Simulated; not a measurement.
**Li2O (111) on Al(111): work function and capacitance**

Aim: how a film of Li2O (111) changes the work function of Al(111), and how thick it looks to a field.

Main program and level: unnamed code; plane-wave DFT, PBE-D3(BJ), built-in PAW.

Report form: the programs' logs are mostly left out.

## (1) The starting structure

The cell holds 16 atoms: 16 Al. Its edges and angles: a = 5.658 Å, b = 5.658 Å, c = 25.083 Å, α = 90.0°, β = 90.0°, γ = 120.0°. Vacuum lies along c.

## (2) The bare metal

The metal alone, strained to the film's lattice, gives the work function from which the change is counted. The dipole correction removes the false field that a one-sided slab makes across the periodic vacuum, so each face gets a flat vacuum level of its own.

Input file input.yaml:

```yaml
crystal:
  lattice:
    - [5.6583213099, 0.0, 0.0]
    - [-2.8291606562, 4.9002499864, 0.0]
    - [0.0, 0.0, 25.0833969984]
  atoms:
    - { symbol: Al, position: [0.0, 0.0, 0.358803076] }
    - { symbol: Al, position: [0.0, 0.5, 0.358803076] }
    - { symbol: Al, position: [0.5, 0.0, 0.358803076] }
    - { symbol: Al, position: [0.5, 0.5, 0.358803076] }
    - { symbol: Al, position: [0.33333333, 0.16666667, 0.4529343587] }
    - { symbol: Al, position: [0.33333333, 0.66666667, 0.4529343587] }
    - { symbol: Al, position: [0.83333333, 0.16666667, 0.4529343587] }
    - { symbol: Al, position: [0.83333333, 0.66666667, 0.4529343587] }
    - { symbol: Al, position: [0.16666667, 0.33333333, 0.5470656413] }
    - { symbol: Al, position: [0.16666667, 0.83333333, 0.5470656413] }
    - { symbol: Al, position: [0.66666667, 0.33333333, 0.5470656413] }
    - { symbol: Al, position: [0.66666667, 0.83333333, 0.5470656413] }
    - { symbol: Al, position: [0.0, 0.0, 0.641196924] }
    - { symbol: Al, position: [0.0, 0.5, 0.641196924] }
    - { symbol: Al, position: [0.5, 0.0, 0.641196924] }
    - { symbol: Al, position: [0.5, 0.5, 0.641196924] }
kpoints:
  mp_grid: { grid: [6, 6, 1] }
hamiltonian:
  xc: pbe
  dispersion: d3bj
scf:
  occupations: { method: fermi_dirac, width: 0.1 }
  convergence: { dr2_threshold: 1.0e-09 }
efield:
  axis: 3
  dipole_correction: true
  ramp_position: 0.97
  ramp_width: 0.06
relax:
  f_tol: 0.005
  max_steps: 90
  constraints: [{ sites: [0, 1, 2, 3, 4, 5, 6, 7] }]
output:
  write_potential: true
  write_density: true
  volumetric_format: npy
```

On the command line:

```console
$ dft run input.yaml --threads 4 --pin off --max-ram 8192MiB --backend cpu --events-out ev --progress --plain --runs-dir out
```

Wall time 52 s (4 threads of AMD EPYC (Zen 3), shared host); peak memory 0.98 GiB.

Relaxation path:

```csv
step,energy less that of the first step (eV),largest force component (eV/Å)
1,0.0000,0.1409
2,-0.0403,0.0734
3,-0.0428,0.0078
4,-0.0428,0.0009
```

The run keeps the 24 symmetry operations that it works with, so distortions that break them were not tested.

The atoms that moved most (Å):

```csv
atom,dx,dy,dz,length
Al13,0.000,0.000,-0.119,0.119
Al14,0.000,0.000,-0.119,0.119
Al15,0.000,0.000,-0.119,0.119
Al16,0.000,0.000,-0.119,0.119
Al9,0.000,0.000,-0.085,0.085
Al10,0.000,0.000,-0.085,0.085
Al11,0.000,0.000,-0.085,0.085
Al12,0.000,0.000,-0.085,0.085
```

Numbers from this step:

```yaml
energy_at_zero_smearing: -8601.2301 eV
work_function_upper_face: 4.057 eV
dipole_along_the_normal: -0.001026 e·Å
```

Running mean over 2.361 and then 2.667 Å of the planar mean; the ramp of the sawtooth is left out. The electron's electrostatic potential energy less the Fermi level by z:

```csv
z (Å),electron's electrostatic potential energy less the Fermi level (eV)
4,4.05
5,4.02
6,3.66
7,1.90
8,-1.10
9,-3.66
10,-4.61
11,-4.76
12,-4.89
13,-4.91
14,-4.84
15,-4.69
16,-3.65
17,-0.993
18,2.00
19,3.69
20,4.02
21,4.05
22,4.06
```

The relaxation took 4 steps and lowered the energy by 0.043 eV; the largest force on the free atoms ends at 8.9e-4 eV/Å.

The work function of the upper face is 4.06 eV.

## (3) Film on the metal, relaxed, 25 atoms, units 1

System of this step: 1 unit of Li2O (111) on Al(111). The cell holds 25 atoms: 16 Al, 6 Li and 3 O. Its edges and angles: a = 5.658 Å, b = 5.658 Å, c = 28.509 Å, α = 90.0°, β = 90.0°, γ = 120.0°. Regions: metal, 16 atoms (16 Al); film, 9 atoms (6 Li and 3 O). Vacuum lies along c.

The structure is relaxed first, because levels and dipoles at a surface follow the positions of the outer atoms.

Input file input.yaml:

```yaml
crystal:
  lattice:
    - [5.6583213099, 0.0, 0.0]
    - [-2.8291606562, 4.9002499864, 0.0]
    - [0.0, 0.0, 28.5086761203]
  atoms:
    - { symbol: Al, position: [0.0, 0.0, 0.3156933686] }
    - { symbol: Al, position: [0.0, 0.5, 0.3156933686] }
    - { symbol: Al, position: [0.5, 0.0, 0.3156933686] }
    - { symbol: Al, position: [0.5, 0.5, 0.3156933686] }
    - { symbol: Al, position: [0.33333333, 0.16666667, 0.3985149042] }
    - { symbol: Al, position: [0.33333333, 0.66666667, 0.3985149042] }
    - { symbol: Al, position: [0.83333333, 0.16666667, 0.3985149042] }
    - { symbol: Al, position: [0.83333333, 0.66666667, 0.3985149042] }
[... 13 atom lines left out ...]
    - { symbol: O, position: [0.8333333367, 3.3e-09, 0.6609158728] }
    - { symbol: Li, position: [0.1666666667, 3.3e-09, 0.6843066314] }
    - { symbol: Li, position: [0.4999999967, 0.6666666733, 0.6843066314] }
    - { symbol: Li, position: [0.8333333367, 0.3333333333, 0.6843066314] }
kpoints:
  mp_grid: { grid: [6, 6, 1] }
hamiltonian:
  xc: pbe
  dispersion: d3bj
scf:
  occupations: { method: fermi_dirac, width: 0.1 }
  convergence: { dr2_threshold: 1.0e-09 }
efield:
  axis: 3
  dipole_correction: true
  ramp_position: 0.97
  ramp_width: 0.06
relax:
  f_tol: 0.005
  max_steps: 90
  constraints: [{ sites: [0, 1, 2, 3, 4, 5, 6, 7] }]
output:
  write_potential: true
  write_density: true
  volumetric_format: npy
```

Elapsed: 4.8 min, on 4 threads; peak memory 1.5 GiB; 11 min of CPU time.

Step by step:

```csv
step,energy less that of the first step (eV),largest force component (eV/Å)
1,0.0000,3.0783
2,-0.6492,1.5664
3,-0.9327,0.2904
4,-0.9605,0.1365
5,-0.9589,0.0912
6,-0.9692,0.0197
7,-0.9693,0.0021
```

Relaxation step 5 was tried and not accepted.

Forces are held to the 3 operations that the run works with; a distortion that breaks them can't arise in this run.

The atoms that moved most (Å):

```csv
atom,dx,dy,dz,length
Li18,0.000,0.000,0.385,0.385
O20,-0.004,-0.006,0.367,0.367
O22,0.007,-0.001,0.367,0.367
O21,-0.003,0.006,0.367,0.367
Li17,0.000,0.000,0.359,0.359
Li19,0.000,0.000,0.356,0.356
Li24,0.005,-0.007,0.292,0.292
Li23,-0.008,-0.001,0.292,0.292
```

Numbers from this step:

```yaml
energy_at_zero_smearing: -11540.9514 eV
work_function_upper_face: 2.960 eV
work_function_lower_face: 4.006 eV
dipole_along_the_normal: 0.1602 e·Å
step_between_the_vacuum_levels: -1.045 eV
```

Running mean over 2.361 and then 2.667 Å of the planar mean; the ramp of the sawtooth is left out. Table of electron's electrostatic potential energy less the Fermi level by z:

z (Å), electron's electrostatic potential energy less the Fermi level (eV) and a bar from the least value:
```
      3.5       4.00 ##############################
      4.0       4.00 ##############################
      4.5       4.00 ##############################
      5.0       3.97 ##############################
      5.5       3.89 ##############################
      6.0       3.62 #############################
      6.5       2.96 ###########################
      7.0       1.87 #######################
      7.5       0.42 ##################
      8.0      -1.12 #############
      8.5      -2.56 ########
      9.0      -3.67 ####
      9.5      -4.35 ##
     10.0      -4.62 #
     10.5      -4.71 #
     11.0      -4.78 #
     11.5      -4.86 
     12.0      -4.91 
     12.5      -4.93 
     13.0      -4.94 
     13.5      -4.92 
     14.0      -4.87 
     14.5      -4.81 
     15.0      -4.72 #
     15.5      -4.44 ##
     16.0      -3.84 ####
     16.5      -3.06 ######
     17.0      -2.36 #########
     17.5      -1.92 ##########
     18.0      -1.76 ###########
     18.5      -1.83 ##########
     19.0      -1.91 ##########
     19.5      -1.69 ###########
     20.0      -0.98 #############
     20.5       0.04 #################
     21.0       1.11 ####################
     21.5       2.00 #######################
     22.0       2.58 #########################
     22.5       2.84 ##########################
     23.0       2.93 ##########################
     23.5       2.95 ##########################
     24.0       2.96 ##########################
     24.5       2.96 ##########################
     25.0       2.96 ##########################
```

The relaxation took 7 steps and lowered the energy by 0.97 eV; the largest force on the free atoms ends at 0.0021 eV/Å.

The work function is now 2.96 eV, -1.10 eV from the bare metal.

## (4) Single point, 25 atoms, units 1, field 0.1 V/Å

A sawtooth potential applies the field, turning back in the middle of the vacuum. With the dipole correction the typed value is the field outside the slab. The induced dipole is small, so the SCF threshold is tight.

Input file input.yaml:

```yaml
crystal:
  lattice:
    - [5.6583213037, 7.0e-10, 0.0]
    - [-2.8291606525, 4.9002499914, 0.0]
    - [0.0, 0.0, 28.5086761203]
  atoms:
    - { symbol: Al, position: [0.0, 0.0, 0.3156933686] }
    - { symbol: Al, position: [0.0, 0.5, 0.3156933686] }
    - { symbol: Al, position: [0.5, 0.0, 0.3156933686] }
    - { symbol: Al, position: [0.5, 0.5, 0.3156933686] }
    - { symbol: Al, position: [0.3333333333, 0.1666666667, 0.3985149042] }
    - { symbol: Al, position: [0.3333333333, 0.6666666667, 0.3985149042] }
    - { symbol: Al, position: [0.8333333333, 0.1666666667, 0.3985149042] }
    - { symbol: Al, position: [0.8333333333, 0.6666666667, 0.3985149042] }
    - { symbol: Al, position: [0.1666666667, 0.3333333333, 0.4785902971] }
    - { symbol: Al, position: [0.1629161851, 0.8318006246, 0.4778720104] }
    - { symbol: Al, position: [0.6688844395, 0.3370838149, 0.4778720104] }
    - { symbol: Al, position: [0.6681993754, 0.8311155605, 0.4778720104] }
    - { symbol: Al, position: [-0.0051711195, 0.0002053496, 0.5610781769] }
    - { symbol: Al, position: [0.0053764691, 0.5051711195, 0.5610781769] }
    - { symbol: Al, position: [0.5, 0.0, 0.554392968] }
    - { symbol: Al, position: [0.4997946504, 0.4946235309, 0.5610781769] }
    - { symbol: Li, position: [0.1666666667, 0.3333333333, 0.6501075536] }
    - { symbol: Li, position: [0.5, 0.0, 0.6510348581] }
    - { symbol: Li, position: [0.8333333333, 0.6666666667, 0.6500180347] }
    - { symbol: O, position: [0.1653795427, 0.6655401207, 0.673774771] }
    - { symbol: O, position: [0.500160578, 0.3346204573, 0.673774771] }
    - { symbol: O, position: [0.8344598793, -0.000160578, 0.673774771] }
    - { symbol: Li, position: [0.1650960835, -0.0001709526, 0.6945348488] }
    - { symbol: Li, position: [0.5001709526, 0.6652670362, 0.6945348488] }
    - { symbol: Li, position: [0.8347329638, 0.3349039165, 0.6945348488] }
kpoints:
  mp_grid: { grid: [6, 6, 1] }
hamiltonian:
  xc: pbe
  dispersion: d3bj
scf:
  occupations: { method: fermi_dirac, width: 0.1 }
  convergence: { dr2_threshold: 1.0e-10 }
efield:
  axis: 3
  dipole_correction: true
  ramp_position: 0.9744
  ramp_width: 0.0638
  amplitude: 0.1
output:
  write_potential: true
  write_density: true
  volumetric_format: npy
```

Elapsed: 2 min, on 4 threads; peak memory 1.5 GiB.

Numbers from this step:

```yaml
energy_at_zero_smearing: -11540.9779 eV
dipole_along_the_normal: 0.3617 e·Å
```

The dipole is 0.362 e·Å.

## (5) Atoms held, 25 atoms, units 1, field -0.1 V/Å

input.yaml, as its differences from that of step 4:

```diff
@@ -44,3 +44,3 @@
   ramp_width: 0.0638
-  amplitude: 0.1
+  amplitude: -0.1
 output:
```

Run time: 1.7 min. Hardware: 4 threads; peak memory 1.5 GiB; 4.6 min of CPU time.

This step gave:

| Property | Result |
| --- | --- |
| energy at zero smearing | -11540.9462 eV |
| dipole along the normal | -0.04162 e·Å |

The dipole is -0.0416 e·Å.

## (6) Relaxing in the field, 25 atoms, units 1, field 0.1 V/Å

Now the atoms may follow the field. A weak field makes forces of meV/Å to tens of meV/Å, so the force tolerance is set well below the usual one.

input.yaml, as its differences from that of step 5:

```diff
@@ -44,3 +44,7 @@
   ramp_width: 0.0638
-  amplitude: -0.1
+  amplitude: 0.1
+relax:
+  f_tol: 0.001
+  max_steps: 60
+  constraints: [{ sites: [0, 1, 2, 3, 4, 5, 6, 7] }]
 output:
```

The job ended after 2.6 min (4 threads; peak memory 1.5 GiB).

Step by step:

```csv
step,energy less that of the first step (eV),largest force component (eV/Å)
1,0.0000,0.0397
2,-0.0004,0.0105
3,-0.0004,0.0015
4,-0.0004,0.0010
5,-0.0004,0.0007
```

Forces are held to the 3 operations that the run works with; a distortion that breaks them can't arise in this run.

The relaxed structure:

```cif
data_structure
_symmetry_space_group_name_H-M 'P 1'
_symmetry_Int_Tables_number 1
_cell_length_a 5.6583
_cell_length_b 5.6583
_cell_length_c 28.5087
_cell_angle_alpha 90.000
_cell_angle_beta 90.000
_cell_angle_gamma 120.000
_cell_volume 790.47
loop_
_atom_site_label
_atom_site_type_symbol
_atom_site_fract_x
_atom_site_fract_y
_atom_site_fract_z
_atom_site_occupancy
Al1 Al 0.00000 0.00000 0.31569 1
Al2 Al 0.00000 0.50000 0.31569 1
Al3 Al 0.50000 0.00000 0.31569 1
Al4 Al 0.50000 0.50000 0.31569 1
Al5 Al 0.33333 0.16667 0.39851 1
Al6 Al 0.33333 0.66667 0.39851 1
Al7 Al 0.83333 0.16667 0.39851 1
Al8 Al 0.83333 0.66667 0.39851 1
Al9 Al 0.16667 0.33333 0.47863 1
Al10 Al 0.16286 0.83180 0.47789 1
Al11 Al 0.66894 0.33714 0.47789 1
Al12 Al 0.66820 0.83106 0.47789 1
Al13 Al 0.99458 0.00020 0.56117 1
Al14 Al 0.00563 0.50542 0.56117 1
Al15 Al 0.50000 0.00000 0.55435 1
Al16 Al 0.49980 0.49437 0.56117 1
Li17 Li 0.16667 0.33333 0.64995 1
Li18 Li 0.50000 0.00000 0.65084 1
Li19 Li 0.83333 0.66667 0.64987 1
O20 O 0.16536 0.66553 0.67343 1
O21 O 0.50016 0.33464 0.67343 1
O22 O 0.83447 0.99984 0.67343 1
Li23 Li 0.16515 0.99983 0.69441 1
Li24 Li 0.50017 0.66532 0.69441 1
Li25 Li 0.83468 0.33485 0.69441 1
```

Numbers from this step:

```
energy at zero smearing : -11540.9779 eV
dipole along the normal : 0.3697 e·Å
```

The relaxation took 5 steps and lowered the energy by 4.1e-4 eV; the largest force on the free atoms ends at 7.4e-4 eV/Å.

The dipole is 0.370 e·Å.

## (7) Field on, atoms free, 25 atoms, units 1, field -0.1 V/Å

The opposite sign, again from the field-free geometry; the difference of the two cancels what relaxes without a field.

input.yaml, as its differences from that of step 6:

```diff
@@ -44,3 +44,3 @@
   ramp_width: 0.0638
-  amplitude: 0.1
+  amplitude: -0.1
 relax:
```

The job ended after 3 min (4 threads; peak memory 1.5 GiB).

The steps of the relaxation:

```csv
step,energy less that of the first step (eV),largest force component (eV/Å)
1,0.0000,0.0371
2,-0.0003,0.0100
3,-0.0004,0.0028
4,-0.0004,0.0016
5,-0.0004,0.0003
```

Forces are held to the 3 operations that the run works with; a distortion that breaks them can't arise in this run.

The atoms that moved most (Å):

```csv
atom,dx,dy,dz,length
O21,0.000,-0.001,0.011,0.011
O20,0.000,0.000,0.011,0.011
O22,-0.001,0.000,0.011,0.011
Li18,0.000,0.000,0.008,0.008
Li19,0.000,0.000,0.006,0.006
Li17,0.000,0.000,0.006,0.006
Li25,0.000,0.000,0.006,0.006
Li23,0.000,0.000,0.006,0.006
```

This step gave:

```
energy at zero smearing : -11540.9459 eV
dipole along the normal : -0.04910 e·Å
```

The relaxation took 5 steps and lowered the energy by 3.7e-4 eV; the largest force on the free atoms ends at 2.5e-4 eV/Å.

The dipole is -0.0491 e·Å.

(Continued in part 2 of 3.)

[Logs are printed without paths, hosts, clocks, repeated set-up lines and the standing remarks that a program may print on its own settings, such as how far it seeks lower states.]

[Hosts, paths, dates, database ids (printed as entryN), source tags and the programs' standing remarks are cut or masked in the printed files.]

[Maps of the electrostatic potential energy from the program leave out the sawtooth potential of an applied field or a dipole correction, so their vacuum need not be flat; planar profiles and work functions include it.]
